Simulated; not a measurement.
# Simulated STM of 2H-CrSeTe on Ti(0001), part 2 of 3

Aim: Tersoff-Hamann images and vacuum spectra of 2H-CrSeTe on Ti(0001).

Plane-wave DFT, PBE-D3(BJ), built-in PAW (the session's first sound run).

So far, work function, upper face (eV): step 2 (relaxing the slab) 5.09.

### Step 3. Images and spectra

This step: plane-wave DFT, PBE-D3(BJ), built-in PAW; Tersoff-Hamann images.

In the Tersoff-Hamann model the current follows the density of the states between the Fermi level and the bias, at the tip's place. That density is a faint tail, so the mesh is dense, empty bands are added and converged tightly, and narrow windows give the spectrum.

input.yaml reads:

```yaml
crystal:
  lattice:
    - [5.9755752861, 0.0, 0.0]
    - [-2.9877876431, 5.175, 0.0]
    - [0.0, 0.0, 29.5385783408]
  atoms:
    - { symbol: Ti, position: [0.1666666667, 0.3333333333, 0.2877592788] }
    - { symbol: Ti, position: [0.1666666667, 0.8333333333, 0.2877592788] }
    - { symbol: Ti, position: [0.6666666667, 0.3333333333, 0.2877592788] }
    - { symbol: Ti, position: [0.6666666667, 0.8333333333, 0.2877592788] }
    - { symbol: Ti, position: [0.0, 0.0, 0.3670555798] }
    - { symbol: Ti, position: [0.0, 0.5, 0.3670555798] }
    - { symbol: Ti, position: [0.5, 0.0, 0.3670555798] }
    - { symbol: Ti, position: [0.5, 0.5, 0.3670555798] }
    - { symbol: Ti, position: [0.1582066112, 0.334133617, 0.4439366834] }
    - { symbol: Ti, position: [0.1666666667, 0.8333333333, 0.4443651695] }
    - { symbol: Ti, position: [0.665866383, 0.3240729942, 0.4439366834] }
    - { symbol: Ti, position: [0.6759270058, 0.8417933888, 0.4439366834] }
    - { symbol: Ti, position: [0.0100228781, 0.0046627857, 0.5191506375] }
    - { symbol: Ti, position: [-0.0046627857, 0.5053600923, 0.5191506375] }
    - { symbol: Ti, position: [0.4946399077, -0.0100228781, 0.5191506375] }
    - { symbol: Ti, position: [0.5, 0.5, 0.5136530084] }
    - { symbol: Te, position: [0.5, 0.5, 0.6051549583] }
    - { symbol: Te, position: [0.8333333333, 0.1666666667, 0.5972496639] }
    - { symbol: Te, position: [0.1666666667, 0.8333333333, 0.5986937478] }
    - { symbol: Cr, position: [0.4989303844, 0.8312300089, 0.6627217267] }
    - { symbol: Cr, position: [0.8322996244, 0.5010696156, 0.6627217267] }
    - { symbol: Cr, position: [0.1687699911, 0.1677003756, 0.6627217267] }
    - { symbol: Se, position: [0.5, 0.5, 0.7130308319] }
    - { symbol: Se, position: [0.8333333333, 0.1666666667, 0.7107940109] }
    - { symbol: Se, position: [0.1666666667, 0.8333333333, 0.7113406849] }
kpoints:
  mp_grid: { grid: [12, 12, 1] }
hamiltonian:
  xc: pbe
  dispersion: d3bj
scf:
  occupations: { method: fermi_dirac, width: 0.05 }
  convergence: { dr2_threshold: 1.0e-09 }
  n_extra_bands: 46
efield:
  axis: 3
  dipole_correction: true
  ramp_position: 0.97
  ramp_width: 0.06
output:
  band_densities:
    - { e_range: [-0.2, 0] }
    - { e_range: [-0.7, 0] }
    - { e_range: [-1.5, 0] }
    - { e_range: [0, 0.2] }
    - { e_range: [0, 0.7] }
    - { e_range: [0, 1.5] }
    - { e_range: [-2.0, -1.8] }
    - { e_range: [-1.8, -1.6] }
    - { e_range: [-1.6, -1.4] }
    - { e_range: [-1.4, -1.2] }
    - { e_range: [-1.2, -1.0] }
    - { e_range: [-1.0, -0.8] }
    - { e_range: [-0.8, -0.6] }
    - { e_range: [-0.6, -0.4] }
    - { e_range: [-0.4, -0.2] }
    - { e_range: [0.2, 0.4] }
    - { e_range: [0.4, 0.6] }
    - { e_range: [0.6, 0.8] }
    - { e_range: [0.8, 1.0] }
    - { e_range: [1.0, 1.2] }
    - { e_range: [1.2, 1.4] }
    - { e_range: [1.4, 1.6] }
    - { e_range: [1.6, 1.8] }
    - { e_range: [1.8, 2.0] }
  band_residual_tolerance: 0.0001
  dos: { projected: true, e_range: [-5, 4] }
  write_potential: true
  write_density: true
  volumetric_format: npy
```

On the command line:

```
> dft run input.yaml --threads 4 --pin off --max-ram 12288MiB --backend cpu --events-out ev --progress --plain --runs-dir out
```

Numbers of over 12 decimals in the logs are rounded to 6 here.

What it wrote:

```text
[...]
Crystal: 25 atoms, lattice volume = 913.439 Å³
Basis set: ecut = 420 eV, 17763 PW (Γ)
Bands: 211, of which v1, the nominal top of the filled ones, is band 165 counted from 1 (164 counted from 0)
Symmetry: 3 space group operations
[...]
k-points: 26 of 144 (time reversal used)
[...]
SCF iter   1: F=—  HF=-87484.980414 eV  |F-HF|=—  |Δ(HF+E_count)|=         —  Δρ=2.71e-2  dr2=1.38e2  ethr=1.77e-3  p=-0.193 e·Å  D=-3.83e-2 V/Å  ΔV_dip=1.13 eV  dr2_dipole=7.64e1  V_vac-E_F(+/−)=4.96/3.83 eV  ⟨swp⟩=8.9  Hψ=22944  notcnv=0  defer=10
[...]
SCF iter  15: F=-87484.098783 eV  HF=-87484.098783 eV  |F-HF|=1.02e-10  |Δ(HF+E_count)|=  2.91e-11  Δρ=1.03e-7  dr2=2.52e-10  ethr=1.00e-12  p=-0.121 e·Å  D=-2.39e-2 V/Å  ΔV_dip=0.71 eV  dr2_dipole=1.03e-10  V_vac-E_F(+/−)=5.12/4.42 eV  ⟨swp⟩=16.8  Hψ=16074  notcnv=0
[...]
SCF 1 converged in 15 iterations: F = -87484.098783 eV  dr2 = 2.52e-10
[...]
NSCF: frozen V_eff on 26 k-points
efield: sawtooth ramp at fractional position 0.9700 (kept from the solve that this one continues, or follows in the run), width 0.0600; the density the first Hamiltonian is built on has a dipole p = -0.121 e·Å; the dipole correction subtracts the counter field D = -2.39e-2 V/Å, which shifts the + side's vacuum level by +0.71 eV against the − side's; the planar-averaged density in the ramp window peaks in size at 8.6e-6 e/Å³
WARN: The output density's exchange-correlation potential varies sharply where the density is thin. Do not read a vacuum level from v_tot or v_xc, or from such a field of the output density. On a cell that repeats whose density bears no net charge and no dipole along the vacuum's axis use v_es (v_loc + v_h of the components); under efield.dipole_correction with no amplitude use v_es + v_field, which holds any externa [...]
SCF converged after 15 iterations
Free energy (F): -87484.098783 eV
[...]
Internal energy: -87483.798127 eV  (E = F + TS)
E sigma→0 (E₀):  -87483.948455 eV
Entropy (-TS):   -0.300656 eV (-12.026 meV/atom)
Fermi energy:    4.336566 eV
Dipole field:    D = -0.023927 V/Å  (p = -0.120784 e·Å, saw-weighted, corrected)
Work function:   Φ+ = 5.1226 eV   Φ− = 4.4158 eV
[...]
--- Band table (eV; the first three rows and the last of 26) ---
  k-point 0: bands = [... 161 lower, 4.4941, 4.4941, 4.5649, 4.6448, 4.6448, 4.7631, 4.7682, 4.7682, ... 42 higher]
  k-point 1: bands = [... 161 lower, 4.5135, 4.5177, 4.5535, 4.6202, 4.6241, 4.7054, 4.7433, 4.7624, ... 42 higher]
  k-point 2: bands = [... 161 lower, 4.5011, 4.5229, 4.5292, 4.5591, 4.5711, 4.5934, 4.6697, 4.6856, ... 42 higher]
  k-point 25: bands = [... 161 lower, 3.9699, 3.9976, 4.0268, 4.0392, 4.0775, 4.1340, 4.2840, 4.3525, ... 42 higher]
--- Band densities, each state counted as filled ---
  window                                       electrons  max residual (eV)  cut levels
  e_range: [-0.2, 0]                            7.555556             3.5e-6           0
  e_range: [-0.7, 0]                           22.347222             3.5e-6           0
  e_range: [-1.5, 0]                           43.861111             3.5e-6           0
  e_range: [0, 0.2]                             7.916667             1.9e-5           0
  e_range: [0, 0.7]                            29.458333             3.2e-5           0
  e_range: [0, 1.5]                            64.194444             4.7e-6           0
  e_range: [-2, -1.8]                           5.625000             1.1e-6           0
  e_range: [-1.8, -1.6]                         6.416667             1.1e-6           0
  e_range: [-1.6, -1.4]                         4.916667             1.3e-6           0
  e_range: [-1.4, -1.2]                         4.277778             1.2e-6           0
  e_range: [-1.2, -1]                           3.986111             1.3e-6           0
  e_range: [-1, -0.8]                           6.694444             1.7e-6           0
  e_range: [-0.8, -0.6]                        10.319444             1.4e-6           0
  e_range: [-0.6, -0.4]                         4.277778             1.3e-6           0
  e_range: [-0.4, -0.2]                         4.708333             1.7e-6           0
  e_range: [0.2, 0.4]                           8.888889             2.1e-5           0
  e_range: [0.4, 0.6]                           7.611111             2.9e-5           0
  e_range: [0.6, 0.8]                          10.166667             3.2e-5           0
  e_range: [0.8, 1]                             9.833333             3.3e-5           0
  e_range: [1, 1.2]                             8.527778             2.1e-5           0
  e_range: [1.2, 1.4]                           7.791667             3.2e-6           0
  e_range: [1.4, 1.6]                           7.722222             4.7e-6           0
  e_range: [1.6, 1.8]                           6.347222             4.6e-6           0
  e_range: [1.8, 2]                             5.763889             3.3e-6           0
```

The job ended after 15 min (4 threads of Arm Neoverse V1, shared host; peak memory 7.5 GiB; 59 min of CPU time).

This step gave:

```
energy at zero smearing        : -87483.9485 eV
work function, upper face      : 5.123 eV
work function, lower face      : 4.416 eV
dipole along the normal        : -0.1208 e·Å
decay constant at -0.2 V       : 1.147 Å⁻¹
decay constant at -0.7 V       : 1.193 Å⁻¹
decay constant at -1.5 V       : 1.226 Å⁻¹
decay constant at +0.2 V       : 1.221 Å⁻¹
decay constant at +0.7 V       : 1.268 Å⁻¹
decay constant at +1.5 V       : 1.101 Å⁻¹
step between the vacuum levels : 0.7068 eV
```

Tip height over the top atom over a1 and a2. Constant current at the density 2.842e-04 e/Å^3, sample bias +1.5 V.

Ten even steps from '0' (2.91 Å) to '9' (3.09 Å):
```
33456665321123455443
45667664210012444443
56677653100013444444
56777643100134444444
56666542112345554444
45665433234566654434
34554444456787654323
23444445678988642111
23344456899997531001
23444567899986420001
34444568999975310012
44444567898864311234
55444456787654323455
65433345666544445666
64211234555444566777
53100124444445677876
42000134444445678876
31001234444445677765
21113444433345667654
22234555432234566543
```
Columns: a1 from 0 to 0.95; rows upwards: a2 from 0 to 0.95.

Tip height over the top atom over a1 and a2. Constant current at the density 1.067e-05 e/Å^3, sample bias +1.5 V.

Ten even steps from '_' (4.478 Å) to '@' (4.535 Å):
```
....::::::--::::....____..::--====----::
::::::------::::..______..::--====----::
::::--------::..________..--========----
::--------::::..______..--====++====----
::::------::::......::--==++++++====--::
::::::::::::::::::--==++**##**++==--::::
..::::::------====++####%%####++==::....
....::----====++**##%%@@%%%%**==::..____
....::--====++##%%@@@@@@@@##++--..______
..::--====++**##%%@@@@@@%%##==::________
::----==++++##%%@@@@@@@@##++--..______..
----======++**##%%@@%%%%**==--......::::
============++####%%####++==--::::::--==
====--------==++**##**++====------======
==--::....::--==++++++++==========++++++
--::..____..::================++++++++==
::..______..::--======----====++++++++==
::________..::------------====++++++==--
..______..::::----::::::::--====++====::
........::::::::::......::::--======--::
```
Columns: a1 from 0 to 0.95; rows upwards: a2 from 0 to 0.95.

Tip height over the top atom over a1 and a2. Constant current at the density 9.734e-05 e/Å^3, sample bias -0.7 V.

Values in Å, 12 rows by 16 columns, each cell a mean:
```
2.95 3.02 3.07 3.11 3.10 3.06 2.99 2.90 2.85 2.87 2.91 2.95 2.96 2.94 2.91 2.91
3.02 3.09 3.13 3.14 3.11 3.04 2.94 2.85 2.81 2.85 2.89 2.92 2.92 2.90 2.90 2.94
3.06 3.11 3.13 3.12 3.06 2.98 2.89 2.85 2.88 2.93 2.96 2.96 2.94 2.92 2.93 2.98
3.03 3.06 3.06 3.03 2.97 2.92 2.93 2.97 3.04 3.07 3.07 3.04 2.98 2.93 2.92 2.97
2.95 2.97 2.96 2.94 2.93 2.96 3.03 3.10 3.15 3.16 3.13 3.06 2.96 2.89 2.87 2.90
2.90 2.91 2.90 2.90 2.96 3.04 3.12 3.17 3.20 3.18 3.12 3.03 2.90 2.83 2.82 2.86
2.93 2.92 2.91 2.92 3.00 3.08 3.14 3.18 3.17 3.12 3.04 2.95 2.86 2.85 2.88 2.92
3.00 2.95 2.92 2.92 2.99 3.05 3.10 3.11 3.08 3.03 2.96 2.91 2.92 2.96 3.00 3.02
3.03 2.95 2.89 2.88 2.93 2.98 3.01 3.01 2.97 2.94 2.92 2.96 3.02 3.07 3.09 3.08
2.99 2.90 2.83 2.82 2.87 2.91 2.93 2.92 2.90 2.91 2.96 3.03 3.10 3.13 3.13 3.08
2.93 2.86 2.84 2.87 2.92 2.94 2.94 2.91 2.90 2.93 2.99 3.06 3.11 3.11 3.09 3.02
2.89 2.90 2.94 3.00 3.03 3.02 2.98 2.93 2.89 2.92 2.98 3.03 3.06 3.05 3.00 2.94
```
Columns: a1 from 0 to 0.95; rows upwards: a2 from 0 to 0.95.

Tip height over the top atom over a1 and a2. Constant current at the density 2.770e-06 e/Å^3, sample bias -0.7 V.

Values in Å, 12 rows by 16 columns, each cell a mean:
```
4.49 4.50 4.51 4.52 4.52 4.51 4.49 4.48 4.47 4.47 4.48 4.48 4.49 4.49 4.48 4.48
4.50 4.52 4.53 4.53 4.52 4.50 4.48 4.47 4.46 4.47 4.48 4.49 4.49 4.48 4.48 4.49
4.51 4.52 4.53 4.53 4.51 4.49 4.48 4.47 4.48 4.49 4.50 4.50 4.50 4.49 4.49 4.50
4.50 4.51 4.51 4.50 4.49 4.49 4.49 4.51 4.52 4.53 4.53 4.52 4.51 4.49 4.49 4.49
4.49 4.49 4.49 4.49 4.49 4.50 4.52 4.54 4.55 4.56 4.55 4.53 4.50 4.48 4.48 4.48
4.47 4.48 4.48 4.49 4.50 4.52 4.54 4.56 4.57 4.56 4.55 4.52 4.49 4.47 4.46 4.47
4.48 4.48 4.48 4.49 4.51 4.53 4.55 4.56 4.56 4.55 4.52 4.50 4.47 4.47 4.47 4.48
4.49 4.49 4.48 4.49 4.51 4.53 4.54 4.54 4.54 4.52 4.50 4.48 4.48 4.48 4.49 4.49
4.50 4.49 4.48 4.48 4.49 4.51 4.52 4.52 4.51 4.49 4.49 4.49 4.50 4.51 4.51 4.51
4.49 4.47 4.46 4.47 4.48 4.49 4.49 4.49 4.48 4.48 4.49 4.50 4.51 4.52 4.52 4.51
4.48 4.47 4.47 4.47 4.49 4.49 4.49 4.48 4.48 4.48 4.49 4.50 4.52 4.52 4.51 4.50
4.47 4.47 4.48 4.50 4.50 4.50 4.49 4.48 4.47 4.48 4.49 4.50 4.50 4.50 4.49 4.48
```
Columns: a1 from 0 to 0.95; rows upwards: a2 from 0 to 0.95.

Density over a1 and a2. Constant height 4.5 Å over the top atom, sample bias -0.7 V.

Ten even steps from '_' (2.53 × 1e-6 e/Å³) to '@' (3.34 × 1e-6 e/Å³):
```
..::::--======--::________....::::......
::--==++++++==::..________..............
--==++++++++--::..________............::
--==++++++==--..______....::::::::..::::
--==++++==--::........::--------::::::::
----====--::::..::::--==++++==--::::::::
::::----::::::::--==********++--::......
..::::::::::::--++**%%%%%%##++--::..__..
__........::--++##%%@@@@%%**==::..______
__......::--==**%%@@@@@@%%**--..________
........::--++**%%@@@@%%**==::..________
........::--++**%%%%%%**++--..______....
::::....::--==****##**++--::........::::
::::......::--==++++==--::......::------
::....__....::--------::....::::--====--
::..______..::::::::::....::::--======--
..________....::::........::--========--
..________..::::::........::--======--::
______....::::::::........::--------::..
____..::--------::..____....::::::::....
```
Columns: a1 from 0 to 0.95; rows upwards: a2 from 0 to 0.95.

The local density of states 4 A over the top atom by energy, zero at the Fermi level; values in e/(Å³ eV):

```tsv
energy (eV)	mean over the cell	over Se (atom 23)	over Cr (atom 20)
-1.90	5.1e-6	1.1e-5	4.1e-6
-1.70	2.3e-6	4.5e-6	1.7e-6
-1.50	1.3e-6	1.6e-6	8.4e-7
-1.30	2.8e-7	4.5e-7	1.8e-7
-1.10	2.1e-7	2.8e-7	1.2e-7
-0.90	2.6e-6	5.7e-6	9.7e-7
-0.70	4.3e-6	8.1e-6	1.9e-6
-0.50	6.3e-6	8.0e-6	4.8e-6
-0.30	1.2e-5	1.6e-5	1.0e-5
-0.10	2.6e-5	3.2e-5	2.4e-5
0.10	1.4e-6	1.5e-6	1.2e-6
0.30	1.3e-6	1.4e-6	1.0e-6
0.50	1.1e-6	1.3e-6	6.9e-7
0.70	4.8e-6	3.7e-6	3.8e-6
0.90	9.1e-6	7.6e-6	7.3e-6
1.10	1.8e-5	2.0e-5	1.6e-5
1.30	9.1e-5	1.0e-4	8.8e-5
1.50	5.8e-5	6.4e-5	5.4e-5
1.70	1.9e-5	2.7e-5	1.8e-5
1.90	1.0e-5	3.0e-5	9.6e-6
```

States from 0 to 1.5 eV. The planar mean of the window's density by height over the top atom:

```tsv
height over the top atom (Å)	planar mean of the window's density (e/Å³)
1.50	0.00599
1.75	0.00368
2.00	0.00224
2.25	0.00135
2.50	8.1e-4
2.75	4.8e-4
3.00	2.8e-4
3.25	1.7e-4
3.50	9.7e-5
3.75	5.6e-5
4.00	3.2e-5
4.25	1.9e-5
4.50	1.1e-5
4.75	6.1e-6
5.00	3.5e-6
5.25	2.0e-6
5.50	1.1e-6
5.75	6.6e-7
6.00	3.8e-7
6.25	2.2e-7
6.50	1.3e-7
6.75	7.3e-8
```

Projected DOS per atom over height of the atomic layer and energy from the Fermi level. Layers: Ti4 Ti4 Ti4 Ti4 Te3 Cr3 Se3 from below.

Ten even steps from '0' (0.05 states/eV) to '9' (3.42 states/eV), each cell a mean:
```
5323022
5433152
4555152
5666151
6556160
8445090
8334050
4213030
5645091
4233020
2332010
2454221
2333232
1321155
1111144
0110122
0000112
0000112
0000101
0000102
0000313
0000312
```
Columns: height of the atomic layer (Å) from 8.5 to 21.0 (not evenly spaced); rows upwards: energy from the Fermi level (eV) from -4.97 to 2.03.

Band density in the ca plane at fractional y = 0.500, with atoms of Ti and Te and Cr and Se within 0.2 Å of it.

Values in Å⁻³, 9 rows by 16 columns, each cell a mean:
```
0.06 0.02 0.01 0.01 0.08 0.04 0.00 0.00 0.05 0.10 0.01 0.00 0.00 0.00 0.00 0.00
0.01 0.01 0.01 0.01 0.01 0.02 0.00 0.01 0.21 0.32 0.01 0.00 0.00 0.00 0.00 0.00
0.01 0.01 0.01 0.01 0.01 0.02 0.00 0.01 0.04 0.04 0.01 0.00 0.00 0.00 0.00 0.00
0.04 0.01 0.00 0.01 0.06 0.03 0.01 0.00 0.00 0.00 0.00 0.01 0.00 0.00 0.00 0.00
0.08 0.01 0.00 0.01 0.13 0.03 0.01 0.00 0.00 0.00 0.00 0.01 0.00 0.00 0.00 0.00
0.02 0.01 0.01 0.01 0.04 0.02 0.01 0.00 0.00 0.00 0.00 0.01 0.00 0.00 0.00 0.00
0.01 0.01 0.01 0.01 0.01 0.02 0.01 0.00 0.00 0.00 0.00 0.00 0.00 0.00 0.00 0.00
0.02 0.01 0.01 0.01 0.02 0.02 0.01 0.00 0.00 0.00 0.00 0.00 0.00 0.00 0.00 0.00
0.08 0.02 0.01 0.01 0.08 0.05 0.00 0.00 0.00 0.01 0.00 0.00 0.00 0.00 0.00 0.00
```
Columns run along c (16.0 Å, from fractional 0.36 to 0.90 of the cell), rows up along a (6.0 Å). Atoms in or near the plane, at fractional coordinates: Ti at (0.37, 0.00), Ti at (0.37, 0.50), Ti at (0.52, 0.00), Ti at (0.51, 0.50), Te at (0.61, 0.50), Cr at (0.66, 0.83), Se at (0.71, 0.50).

Band density in the ca plane at fractional y = 0.500, with atoms of Ti and Te and Cr and Se within 0.2 Å of it.

Ten steps, logarithmic in the rise over the least value, from '0' (0.0 Å⁻³) to '9' (1.7 Å⁻³), each cell a mean:
```
33333335765322222234654322222222222222222222
33333334554322222357886432222222222222222222
33333333443322223468997532222222222222222222
33333333333322222357875432222222222222222222
33333333333322222334543322222222222222222222
33333334444322222233322222222222222222222222
33333346664322222222222223332222222222222222
33333346764222222222222202332222222222222222
33333346764222222222222212332222222222222222
33333345544322222222222222322222222222222222
33333333333322222222222222222222222222222222
33333323333322222222222222222222222222222222
33333223333332222222222222222222222222222222
33333333444332222222222222222222222222222222
33333334664322222222222222222222222222222222
33333335775322222223332222222222222222222222
```
Columns run along c (16.0 Å, from fractional 0.42 to 0.96 of the cell), rows up along a (6.0 Å). Atoms in or near the plane, at fractional coordinates: Ti at (0.52, 0.00), Ti at (0.51, 0.50), Te at (0.61, 0.50), Cr at (0.66, 0.83), Se at (0.71, 0.50).

Band density in the ca plane at fractional y = 0.500, with atoms of Ti and Te and Cr and Se within 0.2 Å of it.

Values in Å⁻³, 9 rows by 16 columns, each cell a mean:
```
0.1 0.1 0.2 0.5 0.0 0.0 0.1 0.6 0.1 0.0 0.0 0.0 0.0 0.0 0.0 0.0
0.1 0.1 0.1 0.1 0.0 0.0 0.3 1.8 0.3 0.0 0.0 0.0 0.0 0.0 0.0 0.0
0.1 0.1 0.1 0.1 0.0 0.0 0.1 0.3 0.1 0.0 0.0 0.0 0.0 0.0 0.0 0.0
0.1 0.1 0.2 0.3 0.0 0.0 0.0 0.0 0.0 0.1 0.0 0.0 0.0 0.0 0.0 0.0
0.1 0.1 0.3 0.5 0.0 0.0 0.0 0.0 0.0 0.1 0.0 0.0 0.0 0.0 0.0 0.0
0.1 0.1 0.1 0.2 0.0 0.0 0.0 0.0 0.0 0.0 0.0 0.0 0.0 0.0 0.0 0.0
0.1 0.1 0.1 0.1 0.0 0.0 0.0 0.0 0.0 0.0 0.0 0.0 0.0 0.0 0.0 0.0
0.1 0.1 0.1 0.1 0.0 0.0 0.0 0.0 0.0 0.0 0.0 0.0 0.0 0.0 0.0 0.0
0.1 0.1 0.2 0.6 0.1 0.0 0.0 0.1 0.0 0.0 0.0 0.0 0.0 0.0 0.0 0.0
```
Columns run along c (16.0 Å, from fractional 0.42 to 0.96 of the cell), rows up along a (6.0 Å). Atoms in or near the plane, at fractional coordinates: Ti at (0.52, 0.00), Ti at (0.51, 0.50), Te at (0.61, 0.50), Cr at (0.66, 0.83), Se at (0.71, 0.50).

By hand: a state at energy E under a flat barrier decays with κ = 0.512 √(barrier in eV) Å⁻¹. For the window at +0.2 V the mean barrier is 5.12 − (+0.10) = 5.02 eV, so κ = 1.15 Å⁻¹ for states at the zone centre; the fit gives 1.22 Å⁻¹. It is larger, as for states with momentum along the surface, which decay faster.

Over the biases and setpoints the corrugation runs from 0.058 to 0.48 Å.

[end of part 2 of 3]

[Logs are printed without paths, hosts, clocks, repeated set-up lines and the standing remarks that a program may print on its own settings, such as how far it seeks lower states.]

[Hosts, paths, dates, database ids (printed as entryN), source tags and the programs' standing remarks are cut or masked in the printed files.]
